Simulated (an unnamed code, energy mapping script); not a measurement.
# MnSe in the zinc-blende structure: exchange couplings from total energies (isotropic strain to volume × 0.94)

How strongly do the moments of MnSe in the zinc-blende structure couple under LDA+U (5.2 eV)? The plan is to run several orders and fit a Heisenberg model.

Method: LDA with U = 5.2 eV on Mn d, ortho-atomic projectors; plane waves, U on orthogonalised atomic orbitals unless named otherwise, collinear spin, no spin–orbit coupling, in the unnamed code.

**1. Starting point**

Symmetry: F-43m, No. 216, cubic system. The conventional cell has a = 5.929 Å, b = 5.929 Å, c = 5.929 Å, α = 90.00°, β = 90.00°, γ = 90.00°. Nearest to Mn lie 4 Se at 2.57 Å. Se has 4 Mn at 2.57 Å nearest. zincblende prototype, lattice guessed from radii. Farther neighbours and most contacts between anions are not listed.

This cell was built for the study (zincblende prototype, lattice guessed from radii), not taken from an experiment; the compound need not form in this structure.

The parent cell was relaxed beforehand in the unnamed code under PBE with U = 4.6 eV on Mn d, ortho-atomic projectors, from parallel moments.

This cell differs from the relaxed one by: isotropic strain to volume × 0.94. Atoms follow the cell and are not relaxed.

The U corrects the self-interaction that lets semilocal functionals spread d and f electrons too far. Its value here is typed, not computed.

**2. A run to fix the orbital filling**

A corrected shell can settle in several orbital fillings. One parallel run, with an occupation width a fifth wider than the orders use, therefore is to supply the occupation matrices. All orders start from them.

input.yaml reads:

```yaml
crystal:
  lattice:
    - [0.0, 2.9645608476, 2.9645608476]
    - [2.9645608476, 0.0, 2.9645608476]
    - [2.9645608476, 2.9645608476, 0.0]
  atoms:
    - { symbol: Mn, position: [0.0, 0.0, 0.0], spin: 4.5 }
    - { symbol: Se, position: [0.25, 0.25, 0.25] }
magnetization:
  spin_polarized: true
kpoints:
  mp_grid: { grid: [8, 8, 8] }
hamiltonian:
  xc: lda
  hubbard:
    sites: [{ species: Mn, l: d, u_eff: 5.2 }]
    projectors: ortho-atomic
scf:
  occupations: { method: fermi_dirac, width: 0.036 }
output:
  eigenvalues: true
```

The run is started by

```bash
> dft run input.yaml --threads 4 --pin off --max-ram 8192MiB --backend cpu --events-out ev --progress --plain --runs-dir out
```

Numbers of over 12 decimals in the logs are rounded to 6 here.

The program printed:

```text
Engine: dft, aarch64-unknown-linux-gnu
Pseudopotentials: kind: paw
Pseudopotential: Mn, paw, valence charge 15, recommended cutoff 420 eV (normal), Mn.paw
Pseudopotential: Se, paw, valence charge 16, recommended cutoff 420 eV (normal), Se.paw
Functional definition: SPW92
  exchange = slater_x
  correlation = pw_c
Crystal: 2 atoms, lattice volume = 52.109 Å³
Basis set: ecut = 420 eV, 965 PW (Γ)
Bands: 22, of which v1, the nominal top of the filled ones, is band 16 counted from 1 (15 counted from 0)
Symmetry: 24 space group operations
Space group: F-43m (ITA 216), of the structure as read, at distance tolerance 3.7e-5 Å
Magnetic group: BNS 216.74 (UNI 1576), of the structure as read, at distance tolerance 3.7e-5 Å
k-points: 29 of 512 (time reversal used)
Non-local potential: Mn, projectors of the file, l = 0: 3, l = 1: 2, l = 2: 3, l = 3: 1
Non-local potential: Se, projectors of the file, l = 0: 2, l = 1: 2, l = 2: 3, l = 3: 1
PAW form: soft (Blöchl's): semilocal exchange-correlation on the pseudo side does not see the compensation charge
PAW frozen core: Mn, regenerated for the run's functional, and the local potential with it (the file was generated under x = pbe(κ = 0.804, μ = 0.219515), c = pbe(β = 0.066725))
PAW frozen core: Se, regenerated for the run's functional, and the local potential with it (the file was generated under x = pbe(κ = 0.804, μ = 0.219515), c = pbe(β = 0.066725))
PAW one-centre angular grid: Mn, 590 points (default); XC on 64 Gauss nodes
PAW one-centre angular grid: Se, 590 points (default); XC on 64 Gauss nodes
Initial density: superposition of atomic densities (chi_scale 0.1, normalization cell, long waves kept (reshape's long-wave potential 0.00 eV rms))
Starting moments: Σ|m| = 4.5 μB on 1 of 2 sites
Initial wavefunctions: pseudopotential atomic-orbital guess
Functional: x = slater, c = lda
SCF iter   1: F=—  HF=-9224.692466 eV  |F-HF|=—  |Δ(HF+E_count)|=         —  Δρ=6.53e-2 (↑6.53e-2 ↓5.26e-2)  dr2=7.36e0  dr2_m=8.55e-2  M=4.881 μB ∫|m|=4.889 μB  β_m=1.00  ethr=3.10e-3  ⟨swp⟩=5.2  Hψ=5339  notcnv=0
preconditioner: auto → none  [insulator: Δε(μ)=0.139 eV  Ē_g=10.219 eV  σ=0.036 eV  W_gap=0.64  n_scr=14 (ndim 8)  ℏωp=18.5 eV  f_vac=0.058  D(μ)=1.53/eV (n_scr^D=14)  ε∞_Penn≈4.3]
SCF iter   2: F=—  HF=-9223.442817 eV  |F-HF|=—  |Δ(HF+E_count)|=    1.25e0  Δρ=2.56e-2 (↑1.39e-2 ↓2.56e-2)  dr2=3.13e-1  dr2_m=1.00e-1  M=5.000 μB ∫|m|=5.001 μB  β_m=1.00  ethr=3.10e-3  ⟨swp⟩=3.4  Hψ=3286  notcnv=0  defer=40
SCF iter   3: F=—  HF=-9223.347742 eV  |F-HF|=—  |Δ(HF+E_count)|=   9.51e-2  Δρ=8.76e-3 (↑7.70e-3 ↓8.76e-3)  dr2=8.38e-2  dr2_m=2.08e-3  M=5.000 μB ∫|m|=5.000 μB  β_m=1.00  ethr=1.01e-3  ⟨swp⟩=2.4  Hψ=2194  notcnv=0  defer=39
SCF iter   4: F=—  HF=-9223.375565 eV  |F-HF|=—  |Δ(HF+E_count)|=   2.78e-2  Δρ=4.73e-3 (↑4.73e-3 ↓2.05e-3)  dr2=2.21e-2  dr2_m=1.11e-3  M=5.000 μB ∫|m|=5.000 μB  β_m=0.30  ethr=2.70e-4  ⟨swp⟩=3.2  Hψ=2680  notcnv=0  defer=39
Mixer restart at iter 4: flushing history
spin-set hold released at iteration 4 (site moments contracting): the magnetisation degrees of freedom join the quasi-Newton model from the next iteration; the mixer history was flushed
SCF iter   5: F=—  HF=-9223.401085 eV  |F-HF|=—  |Δ(HF+E_count)|=   2.55e-2  Δρ=7.05e-4 (↑7.05e-4 ↓6.74e-4)  dr2=4.40e-4  dr2_m=9.96e-5  M=5.000 μB ∫|m|=5.000 μB  β_m=0.48  ethr=7.12e-5  ⟨swp⟩=2.5  Hψ=2180  notcnv=0  defer=39
SCF iter   6: F=—  HF=-9223.431910 eV  |F-HF|=—  |Δ(HF+E_count)|=   3.08e-2  Δρ=2.24e-3 (↑2.24e-3 ↓6.39e-4)  dr2=3.62e-3  dr2_m=3.49e-4  M=5.000 μB ∫|m|=5.000 μB  β_m=0.48  ethr=1.42e-6  ⟨swp⟩=2.0  Hψ=2474  notcnv=0  defer=39
SCF iter   7: F=—  HF=-9223.434053 eV  |F-HF|=—  |Δ(HF+E_count)|=   2.14e-3  Δρ=1.79e-4 (↑1.79e-4 ↓1.66e-4)  dr2=7.76e-7  dr2_m=1.39e-5  M=5.000 μB ∫|m|=5.000 μB  β_m=0.55  ethr=1.42e-6  ⟨swp⟩=2.0  Hψ=2707  notcnv=0  defer=39
SCF iter   8: F=—  HF=-9223.434059 eV  |F-HF|=—  |Δ(HF+E_count)|=   6.18e-6  Δρ=7.67e-5 (↑7.54e-5 ↓7.67e-5)  dr2=3.40e-7  dr2_m=2.68e-6  M=5.000 μB ∫|m|=5.000 μB  β_m=0.67  ethr=3.23e-10  ⟨swp⟩=6.4  Hψ=5464  notcnv=0
SCF iter   9: F=-9223.434061 eV  HF=-9223.434061 eV  |F-HF|=1.17e-8  |Δ(HF+E_count)|=   1.38e-6  Δρ=8.24e-6 (↑6.38e-6 ↓8.24e-6)  dr2=1.33e-8  dr2_m=2.32e-8  M=5.000 μB ∫|m|=5.000 μB  ethr=3.23e-10  ⟨swp⟩=1.4  Hψ=3758  notcnv=0
SCF 1 converged in 9 iterations: F = -9223.434061 eV  dr2 = 1.33e-8
[...]
SCF converged after 9 iterations
Magnetization: 5.0000 μB (18.0000 up, 13.0000 down)
Absolute magnetization: 5.0000 μB (∫|ρ↑−ρ↓|, with the PAW one-centre terms)
Spin contamination: 0.0134 ħ² per cell (⟨S²⟩ above its minimum at these occupations)
Per-site moments (μB) at R_I (Å): [(4.478037, 1.059046), (0.013852, 1.059046)]
Free energy (F): -9223.434061 eV
Harris-Foulkes:  -9223.434061 eV  (|F-HF|=1.17e-8)
Internal energy: -9223.434060 eV  (E = F + TS)
E sigma→0 (E₀):  -9223.434060 eV
Entropy (-TS):   -0.000000 eV (-0.000 meV/atom)
Fermi energy:    7.300690 eV
--- Per-component energies (eV) ---
  E_band       = -776.547181
  E_kinetic    = 415.429076
  E_local      = -5236.616319  (includes V_loc(G=0)·N_el)
  E_nonlocal   = -333.716239
  E_hartree    = 2360.489990
  E_xc         = -212.694209
  E_vxc        = -238.879022  (∫ρ·V_xc dr)
  E_hubbard    = 0.627481  (on-site DFT+U / exact-exchange correction)
  E_vhub       = -12.317249  (the Hubbard potential's part of the band-sum identity)
  E_paw        = -3074.176991  (= ΣΔE_a)
  E_vpaw       = -91.436227  (= ΣTr[D̂ρ^β])
  E_aug_tail   = -0.000678  (compensation charges beyond the density's cutoff)
  E_ewald      = -3145.377487
  E_core_change = 2.601315  (= ΣΔE_core)
  E_smearing   = -0.000000  (= −TS)
  E_closure    = -0.000000  (closes the sum)
  Σ components = -9223.434061   (vs F -9223.434061, Δ=0.00e0)
--- Band table (eV; the first three rows and the last of 58) ---
  k-point 0 ↑: bands = [... 12 lower, 0.3460, 0.9791, 0.9791, 6.9389, 6.9389, 6.9389, 7.6200, 12.5447, ... 2 higher]
  k-point 1 ↑: bands = [... 12 lower, 0.3765, 0.9752, 0.9752, 5.7667, 6.7861, 6.7861, 8.5719, 12.4289, ... 2 higher]
  k-point 2 ↑: bands = [... 12 lower, 0.4931, 0.9811, 0.9811, 4.2631, 6.4482, 6.4482, 9.2911, 12.7215, ... 2 higher]
  k-point 28 ↓: bands = [... 12 lower, 4.3365, 8.8848, 9.6137, 10.1001, 10.1322, 10.5852, 13.0417, 13.7262, ... 2 higher]
Occupation matrices written to <dir>
```

It took 3.6 s on 4 threads of Arm Neoverse V1, shared host; peak memory 0.36 GiB; 11 s of CPU time.

The column dr2 measures how far the density is from self-consistency, as an energy; F and HF (Harris–Foulkes) agree once it is small.

This step gave:

```
final state                       : ferromagnetic
electrons in the corrected shells : 5.220 e
largest moment                    : 4.478 μB
```

**3. Run 1 (parallel; cell A, 4 atoms)**

Each cell gets its own parallel run on the same mesh, so that most of the mesh error cancels in the differences.

input.yaml reads:

```yaml
crystal:
  lattice:
    - [0.0, -2.9645608476, -2.9645608476]
    - [-2.9645608476, 0.0, -2.9645608476]
    - [2.9645608476, 2.9645608476, -5.9291216952]
  atoms:
    - { symbol: Mn, position: [0.5, 0.5, 0.5], spin: 4.5 }
    - { symbol: Mn, position: [0.0, 0.0, 0.0], spin: 4.5 }
    - { symbol: Se, position: [0.125, 0.125, 0.625] }
    - { symbol: Se, position: [0.625, 0.625, 0.125] }
magnetization:
  spin_polarized: true
kpoints:
  mp_grid: { grid: [7, 7, 7] }
hamiltonian:
  xc: lda
  hubbard:
    sites:
      - { species: Mn, l: d, u_eff: 5.2 }
      - { site: 0, l: d, u_eff: 5.2, starting_ns: [{ spin: up, occupation_matrix: mn1_major }, { spin: down, occupation_matrix: mn1_minor }] }
      - { site: 1, l: d, u_eff: 5.2, starting_ns: [{ spin: up, occupation_matrix: mn1_major }, { spin: down, occupation_matrix: mn1_minor }] }
    projectors: ortho-atomic
    occupation_matrices:
      mn1_major:
        matrix:
          - [0.998, 0.0, 0.0, 0.0, 0.0]
          - [0.0, 0.996, 0.0, 0.0, 0.0]
          - [0.0, 0.0, 0.996, 0.0, 0.0]
          - [0.0, 0.0, 0.0, 0.998, 0.0]
          - [0.0, 0.0, 0.0, 0.0, 0.996]
      mn1_minor:
        matrix:
          - [0.021, 0.0, 0.0, 0.0, 0.0]
          - [0.0, 0.065, 0.0, 0.0, 0.0]
          - [0.0, 0.0, 0.065, 0.0, 0.0]
          - [0.0, 0.0, 0.0, 0.021, 0.0]
          - [0.0, 0.0, 0.0, 0.0, 0.065]
scf:
  occupations: { method: fermi_dirac, width: 0.03 }
output:
  eigenvalues: true
```

The program printed:

```text
[...]
Crystal: 4 atoms, lattice volume = 104.218 Å³
Basis set: ecut = 420 eV, 1973 PW (Γ)
Bands: 43, of which v1, the nominal top of the filled ones, is band 31 counted from 1 (30 counted from 0)
Symmetry: 12 space group operations
[...]
k-points: 44 of 343 (time reversal used)
[...]
Starting moments: Σ|m| = 9 μB on 2 of 4 sites
[...]
SCF iter   1: F=—  HF=-18449.493782 eV  |F-HF|=—  |Δ(HF+E_count)|=         —  Δρ=6.51e-2 (↑6.51e-2 ↓5.43e-2)  dr2=1.51e1  dr2_m=1.62e-1  M=9.736 μB ∫|m|=9.752 μB  β_m=1.00  ethr=3.10e-3  ⟨swp⟩=6.4  Hψ=13917  notcnv=0
[...]
spin=Collinear: Kerker preconditioning applied to the charge; magnetization (m = ρ↑ − ρ↓) channel mixes plain (no charge-response kernel on spin).
SCF iter   2: F=—  HF=-18447.367366 eV  |F-HF|=—  |Δ(HF+E_count)|=    2.13e0  Δρ=3.71e-2 (↑3.71e-2 ↓1.37e-2)  dr2=2.00e0  dr2_m=3.88e-1  M=10.000 μB ∫|m|=10.008 μB  β_m=1.00  ethr=3.10e-3  ⟨swp⟩=3.0  Hψ=8626  notcnv=0  defer=298
[...]
spin=Collinear: Resta preconditioning applied to the charge; magnetization (m = ρ↑ − ρ↓) channel mixes plain (no charge-response kernel on spin).
SCF iter   3: F=—  HF=-18446.800534 eV  |F-HF|=—  |Δ(HF+E_count)|=   5.67e-1  Δρ=1.21e-2 (↑1.21e-2 ↓8.36e-3)  dr2=4.59e-1  dr2_m=1.50e-2  M=10.000 μB ∫|m|=10.002 μB  β_m=1.00  ethr=3.10e-3  ⟨swp⟩=2.4  Hψ=5305  notcnv=0  defer=298
[...]
SCF iter  12: F=-18446.867978 eV  HF=-18446.867978 eV  |F-HF|=1.56e-9  |Δ(HF+E_count)|=   7.49e-8  Δρ=7.65e-7 (↑7.65e-7 ↓6.11e-7)  dr2=2.84e-9  dr2_m=7.18e-11  M=10.000 μB ∫|m|=10.000 μB  ethr=1.61e-10  ⟨swp⟩=8.1  Hψ=12324  notcnv=0
SCF 1 converged in 12 iterations: F = -18446.867978 eV  dr2 = 2.84e-9
[...]
SCF converged after 12 iterations
Magnetization: 10.0000 μB (36.0000 up, 26.0000 down)
Absolute magnetization: 10.0000 μB (∫|ρ↑−ρ↓|, with the PAW one-centre terms)
[...]
Per-site moments (μB) at R_I (Å): [(4.478053, 1.059046), (4.478053, 1.059046), (0.013838, 1.059046), (0.013838, 1.059046)]
Free energy (F): -18446.867978 eV
[...]
Internal energy: -18446.867978 eV  (E = F + TS)
E sigma→0 (E₀):  -18446.867978 eV
Entropy (-TS):   -0.000000 eV (-0.000 meV/atom)
Fermi energy:    7.299136 eV
[...]
--- Specified on-site occupations, and those of the state reported ---
  electrons in the specified blocks: 10.4420 specified, 10.4401 found
  site 0 (l=d) ↑: largest change of an orbital's occupation 0.0003; electrons 4.9840 specified, 4.9825 found; spectral distance 0.0007
[...]
site 1 (l=d) ↓: largest change of an orbital's occupation 0.0003; electrons 0.2370 specified, 0.2376 found; spectral distance 0.0005
[...]
--- Band table (eV; the first three rows and the last of 88) ---
  k-point 0 ↑: bands = [... 27 lower, 1.0413, 1.0413, 1.2662, 2.0846, 6.0146, 6.0146, 6.9388, 6.9388, ... 8 higher]
  k-point 1 ↑: bands = [... 27 lower, 1.0322, 1.0322, 1.0611, 2.4160, 6.0561, 6.0561, 6.3844, 6.8861, ... 8 higher]
  k-point 2 ↑: bands = [... 27 lower, 0.9744, 1.0103, 1.0103, 3.0687, 5.5532, 6.1737, 6.1737, 6.7441, ... 8 higher]
  k-point 43 ↓: bands = [... 27 lower, 9.1098, 9.6706, 9.6879, 9.8934, 9.9596, 10.3458, 10.3476, 10.4642, ... 8 higher]
Occupation matrices written to <dir>
```

Elapsed: 15 s, on 4 threads; peak memory 0.6 GiB; 54 s of CPU time.

Spin moment in the sphere by atom:

| atom | spin moment in the sphere (μB) |
| --- | --- |
| Mn1 | 4.48 |
| Mn2 | 4.48 |
| Se3 | 0.01 |
| Se4 | 0.01 |

The run ends ferromagnetic.

**4. Run 2 (compensated +−; cell A, 4 atoms)**

This order reverses 6 of the 12 neighbours at 4.19 Å, 6 of the 6 neighbours at 5.93 Å and 12 of the 24 neighbours at 7.26 Å, counted for an average magnetic atom.

Changes to input.yaml since step 3:

```diff
@@ -7,3 +7,3 @@
     - { symbol: Mn, position: [0.5, 0.5, 0.5], spin: 4.5 }
-    - { symbol: Mn, position: [0.0, 0.0, 0.0], spin: 4.5 }
+    - { symbol: Mn, position: [0.0, 0.0, 0.0], spin: -4.5 }
     - { symbol: Se, position: [0.125, 0.125, 0.625] }
@@ -20,3 +20,3 @@
       - { site: 0, l: d, u_eff: 5.2, starting_ns: [{ spin: up, occupation_matrix: mn1_major }, { spin: down, occupation_matrix: mn1_minor }] }
-      - { site: 1, l: d, u_eff: 5.2, starting_ns: [{ spin: up, occupation_matrix: mn1_major }, { spin: down, occupation_matrix: mn1_minor }] }
+      - { site: 1, l: d, u_eff: 5.2, starting_ns: [{ spin: up, occupation_matrix: mn1_minor }, { spin: down, occupation_matrix: mn1_major }] }
     projectors: ortho-atomic
```

The program printed:

```text
[...]
Crystal: 4 atoms, lattice volume = 104.218 Å³
Basis set: ecut = 420 eV, 1973 PW (Γ)
Bands: 43, of which v1, the nominal top of the filled ones, is band 31 counted from 1 (30 counted from 0)
Symmetry: 6 space group operations
[...]
k-points: 44 of 343 (time reversal used)
[...]
Starting moments: Σ|m| = 9 μB on 2 of 4 sites
Starting magnetic order: antiferromagnet; a translation exchanges its spin sublattices: spin-degenerate at every k-point
[...]
SCF iter   1: F=—  HF=-18449.841170 eV  |F-HF|=—  |Δ(HF+E_count)|=         —  Δρ=6.34e-2 (↑6.34e-2 ↓6.34e-2)  dr2=1.76e1  dr2_m=1.01e-1  M=0.000 μB ∫|m|=8.979 μB  β_m=1.00  ethr=3.10e-3  ⟨swp⟩=6.0  Hψ=6993  notcnv=0  defer=1
[...]
SCF iter  11: F=-18446.927407 eV  HF=-18446.927407 eV  |F-HF|=1.20e-9  |Δ(HF+E_count)|=   2.87e-7  Δρ=1.48e-6 (↑1.48e-6 ↓1.48e-6)  dr2=8.15e-9  dr2_m=4.19e-10  M=0.000 μB ∫|m|=9.818 μB  ethr=1.61e-10  ⟨swp⟩=8.2  Hψ=7409  notcnv=0
SCF 1 converged in 11 iterations: F = -18446.927407 eV  dr2 = 8.15e-9
[...]
SCF converged after 11 iterations
Magnetization: 0.0000 μB (31.0000 up, 31.0000 down)
Absolute magnetization: 9.8199 μB (∫|ρ↑−ρ↓|, with the PAW one-centre terms)
[...]
Per-site moments (μB) at R_I (Å): [(4.439944, 1.059046), (-4.439944, 1.059046), (0.00645872, 1.059046), (-0.00645872, 1.059046)]
Free energy (F): -18446.927407 eV
[...]
Internal energy: -18446.927407 eV  (E = F + TS)
E sigma→0 (E₀):  -18446.927407 eV
Fermi energy:    7.226233 eV
[...]
--- Specified on-site occupations, and those of the state reported ---
  electrons in the specified blocks: 10.4420 specified, 10.4815 found
[...]
--- Band table (eV; the first three rows and the last of 88) ---
  k-point 0 ↑: bands = [... 27 lower, 5.0590, 5.9355, 6.4229, 6.4229, 7.9593, 9.7609, 9.9605, 9.9605, ... 8 higher]
  k-point 1 ↑: bands = [... 27 lower, 5.0584, 5.6750, 6.4192, 6.4192, 8.2256, 9.7858, 9.9652, 9.9652, ... 8 higher]
  k-point 2 ↑: bands = [... 27 lower, 5.0571, 5.1470, 6.4110, 6.4110, 8.7621, 9.8506, 9.9752, 9.9752, ... 8 higher]
  k-point 43 ↓: bands = [... 27 lower, 3.9799, 4.3739, 4.9097, 5.0983, 9.1965, 9.5235, 9.8357, 10.1334, ... 8 higher]
Occupation matrices written to <dir>
```

Run time: 7.8 s. Hardware: 4 threads; peak memory 0.57 GiB.

Spin moment in the sphere by atom:

| atom | spin moment in the sphere (μB) |
| --- | --- |
| Mn1 | 4.44 |
| Mn2 | -4.44 |
| Se3 | 0.01 |
| Se4 | -0.01 |

The run ends antiferromagnetic, 29.71 meV a magnetic atom below the parallel order of its cell.

**5. Parallel start in cell B (4 atoms)**

A new cell needs its own zero of energy.

This run holds the same structure in another cell (c 7.262 → 5.929 Å, α 73.2 → 90.0°, β 73.2 → 90.0°, γ 60.0 → 90.0°).

input.yaml reads:

```yaml
crystal:
  lattice:
    - [0.0, -2.9645608476, -2.9645608476]
    - [0.0, 2.9645608476, -2.9645608476]
    - [5.9291216952, 0.0, 0.0]
  atoms:
    - { symbol: Mn, position: [0.5, 0.5, 0.5], spin: 4.5 }
    - { symbol: Mn, position: [0.0, 0.0, 0.0], spin: 4.5 }
    - { symbol: Se, position: [0.0, 0.5, 0.75] }
    - { symbol: Se, position: [0.5, 0.0, 0.25] }
magnetization:
  spin_polarized: true
kpoints:
  mp_grid: { grid: [6, 6, 4] }
hamiltonian:
  xc: lda
  hubbard:
    sites:
      - { species: Mn, l: d, u_eff: 5.2 }
      - { site: 0, l: d, u_eff: 5.2, starting_ns: [{ spin: up, occupation_matrix: mn1_major }, { spin: down, occupation_matrix: mn1_minor }] }
      - { site: 1, l: d, u_eff: 5.2, starting_ns: [{ spin: up, occupation_matrix: mn1_major }, { spin: down, occupation_matrix: mn1_minor }] }
    projectors: ortho-atomic
    occupation_matrices:
      mn1_major:
        matrix:
          - [0.998, 0.0, 0.0, 0.0, 0.0]
          - [0.0, 0.996, 0.0, 0.0, 0.0]
          - [0.0, 0.0, 0.996, 0.0, 0.0]
          - [0.0, 0.0, 0.0, 0.998, 0.0]
          - [0.0, 0.0, 0.0, 0.0, 0.996]
      mn1_minor:
        matrix:
          - [0.021, 0.0, 0.0, 0.0, 0.0]
          - [0.0, 0.065, 0.0, 0.0, 0.0]
          - [0.0, 0.0, 0.065, 0.0, 0.0]
          - [0.0, 0.0, 0.0, 0.021, 0.0]
          - [0.0, 0.0, 0.0, 0.0, 0.065]
scf:
  occupations: { method: fermi_dirac, width: 0.03 }
output:
  eigenvalues: true
```

The program printed:

```text
[...]
Crystal: 4 atoms, lattice volume = 104.218 Å³
Basis set: ecut = 420 eV, 1999 PW (Γ)
Bands: 43, of which v1, the nominal top of the filled ones, is band 31 counted from 1 (30 counted from 0)
Symmetry: 16 space group operations
[...]
k-points: 30 of 144 (time reversal used)
[...]
Starting moments: Σ|m| = 9 μB on 2 of 4 sites
[...]
k-point 0 ↑: bands = [... 27 lower, 0.9792, 1.1017, 1.2323, 2.9273, 4.6484, 4.6484, 6.9392, 6.9392, ... 8 higher]
  k-point 1 ↑: bands = [... 27 lower, 0.9970, 1.0326, 1.0836, 3.4784, 4.9468, 4.9468, 5.7966, 6.5303, ... 8 higher]
  k-point 2 ↑: bands = [... 27 lower, 0.9057, 1.0402, 1.0402, 4.5608, 4.5608, 5.6898, 5.6898, 5.6898, ... 8 higher]
  k-point 29 ↓: bands = [... 27 lower, 8.8849, 9.6140, 9.6140, 10.1001, 10.1001, 10.1323, 10.1323, 10.5853, ... 8 higher]
Occupation matrices written to <dir>
[key lines of the parts left out:]
SCF converged after 12 iterations
Magnetization: 10.0000 μB (36.0000 up, 26.0000 down)
Free energy (F): -18446.866770 eV
Fermi energy:    7.297072 eV
```

The job ended after 10 s (4 threads; peak memory 0.51 GiB).

The run ends ferromagnetic. For each magnetic atom its energy differs from the parallel run of the first cell by 0.60 meV, an error that one common reference would have brought in.

(Continued in part 2 of 2.)

[Logs and program files are shortened in this print: banners, set-up blocks, solver, clock and traceback lines can be left out without a mark of their own.]

[Logs are printed without paths, hosts, clocks, repeated set-up lines and the standing remarks that a program may print on its own settings, such as how far it seeks lower states.]

[Hosts, paths, dates, database ids (printed as entryN), source tags and the programs' standing remarks are cut or masked in the printed files.]

[Where a cell is said to come from a database of computed structures, the database is the Materials Project.]
